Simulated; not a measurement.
In doubt: masses and optical values from hybrid runs of this build are listed as unsure, which bears on the screening that GW takes from such a start.

Rows from a G0W0 calculation on GeSe2/GeSe2 (1T bilayer) (G0W0 on HSE06, plane waves, PAW; PAW set soft_1; 3×3×1 mesh, 403 empty bands, screening to 52 eV, PAW set soft_1 files), in eV. Spin-orbit coupling is left out.

```
row                      k  band   start       Σx  Σc at the solution      Vxc
  A                      Γ    c1  -4.040  -10.982              -3.283  -14.487
  B                      Γ    v1  -6.003  -17.977               2.097  -16.231
  C  (0.000, 0.333, 0.000)    v1  -6.253  -17.723               2.106  -15.980
  D                      Γ    c2  -3.451  -11.065              -3.578  -15.045
  E  (0.000, 0.333, 0.000)    c2  -4.645  -10.422              -3.158  -13.890
  F  (0.000, 0.333, 0.000)    c1  -4.778  -10.307              -3.095  -13.688
```

Question: Work out each quasiparticle level and how far it moved.

The quasiparticle equation reads E = start + Σx + Σc(E) − Vxc.

```
row  E (eV)  shift (eV)
  A  -3.818      +0.222
  B  -5.653      +0.351
  C  -5.889      +0.363
  D  -3.049      +0.402
  E  -4.336      +0.309
  F  -4.492      +0.286
```

Limits: not at the basis limit; coarse mesh for a sheet; no spin-orbit coupling.

The run (G0W0, HSE06, GeSe2, 6 atoms, k-mesh 3×3×1, cutoff 420 eV, 403 empty bands, screening cutoff 52 eV, contour deformation) took 2.1 min on 4 threads of Intel Xeon 6975P-C (Granite Rapids), shared host.

[Paths, hosts, dates, memory and timing lines, banners, echoed tables and standing remarks are left out of the program output.]

[Logs are printed without paths, hosts, clocks, repeated set-up lines and the standing remarks that a program may print on its own settings, such as how far it seeks lower states.]

[Runs of the session that timed out or met a known fault of the program may be left out.]

[Cells called generated may have been cut or substituted from an entry of the Crystallography Open Database or the Materials Project.]

[Hosts, paths, dates, database ids (printed as entryN), source tags and the programs' standing remarks are cut or masked in the printed files.]
